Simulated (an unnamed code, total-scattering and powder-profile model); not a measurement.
# What does this PDF say?

The sample is crystalline NaCu2Se2. G(r) = 4πr[ρ(r) − ρ₀] is calculated in real space: each pair gives a Gaussian of variance (Ui + Uj)(1 − δ₂/r² + Qbroad²r²) and weight bi bj/⟨b⟩², damped by exp(−(Qdamp r)²/2) and cut at Qmax. Settings: neutron weights, Uiso Se 0.004, Cu 0.0047, Na 0.0062 Å², Qmax 35 Å⁻¹, Qdamp 0.01 Å⁻¹, Qbroad 0.017 Å⁻¹, δ₂ 1 Å², r up to 10.0 Å.

```text
 0.90  -0.60   1.00  -0.67   1.10  -0.73   1.20  -0.80
 1.30  -0.86   1.40  -0.94   1.50  -0.99   1.60  -1.07
 1.70  -1.13   1.80  -1.20   1.90  -1.27   2.00  -1.32
 2.10  -1.41   2.20  -1.26   2.30   0.77   2.40   5.61
 2.50   4.38   2.60   1.40   2.70   1.44   2.80  -0.42
 2.90  -1.72   3.00  -1.75   3.10  -0.75   3.20   0.32
 3.30  -0.63   3.40  -1.59   3.50  -1.56   3.60  -1.21
 3.70   1.65   3.80   4.28   3.90   1.48   4.00  -0.15
 4.10  -0.62   4.20  -2.18   4.30  -2.28   4.40   0.79
 4.50   4.72   4.60   1.85   4.70  -1.96   4.80  -2.74
 4.90  -3.02   5.00  -2.99   5.10  -1.83   5.20   0.18
 5.30   4.19   5.40   5.25   5.50  -0.08   5.60  -3.20
 5.70  -3.46   5.80  -1.88   5.90   0.58   6.00   1.01
 6.10  -0.19   6.20  -0.78   6.30  -0.98   6.40  -0.65
 6.50   1.89   6.60   3.34   6.70   1.04   6.80  -1.62
 6.90  -0.91   7.00   4.12   7.10   4.04   7.20  -1.03
 7.30  -3.78   7.40  -3.42   7.50   0.66   7.60   3.38
 7.70  -0.66   7.80  -3.65   7.90  -1.89   8.00  -0.25
 8.10  -1.98   8.20  -2.16   8.30   0.15   8.40   4.50
 8.50   7.03   8.60   1.51   8.70  -2.78   8.80   0.02
 8.90   2.97   9.00   0.94   9.10   1.01   9.20   1.00
 9.30  -0.86   9.40  -3.45   9.50  -2.97   9.60   0.83
 9.70   1.29   9.80   0.06   9.90  -0.20  10.00  -0.47
```
(pairs of r in Å and G in Å⁻²)

**Question.** Assign the peaks at low r and give the coordination.

| maximum (Å) | G (Å⁻²) | heaviest pairs near it |
| --- | --- | --- |
| 2.43 | 6.2 | Se–Cu 2.433 Å, 4 per Se on average |
| 3.21 | 0.3 | Se–Na 3.207 Å, 4 per Se on average |
| 3.80 | 4.3 | Se–Se 3.799 Å, 4 per Se on average; Cu–Cu 3.799 Å, 4 per Cu on average; Cu–Na 3.783 Å, 4 per Cu on average |

Weights bi bj/⟨b⟩² an atom pair: Se–Se 1.30, Se–Cu 1.25, Se–Na 0.59, Cu–Cu 1.22, Cu–Na 0.57, Na–Na 0.27.

Further pairs under 3.3 Å, not among the heaviest above: Cu–Cu 2.686 Å, 4 per Cu.

Some elements scatter nearly alike (Se and Cu), so their split among the neighbours comes from the model, not from G(r).

Below the shortest distance G follows −4πρ₀r with ρ₀ = 0.0529 Å⁻³, a slope of -0.665 Å⁻³. The cut at Qmax adds ripples of period 2π/Qmax = 0.18 Å.

The structure:

Space group Fmmm (no. 69), a = 5.3720 Å, b = 5.3731 Å, c = 13.0865 Å.

| site | atom | x | y | z |
| --- | --- | --- | --- | --- |
| 8i | Se | 1/2 | 0 | 0.3661 |
| 8f | Cu | 3/4 | 1/4 | 1/4 |
| 4b | Na | 1/2 | 0 | 0 |

The structure is made up (other elements in a known structure type) and was relaxed with DFT (PBEsol) in that symmetry; it need not be stable.

Run time: 56 s on 4 threads of Arm Neoverse V2, shared host (unnamed code, cell relaxation, PBEsol, spin-polarised, NaCu2Se2, 5 atoms, k-mesh 7×7×7, cutoff 420 eV).

[Logs are printed without paths, hosts, clocks, repeated set-up lines and the standing remarks that a program may print on its own settings, such as how far it seeks lower states.]

[A formula made up here can match a known compound.]
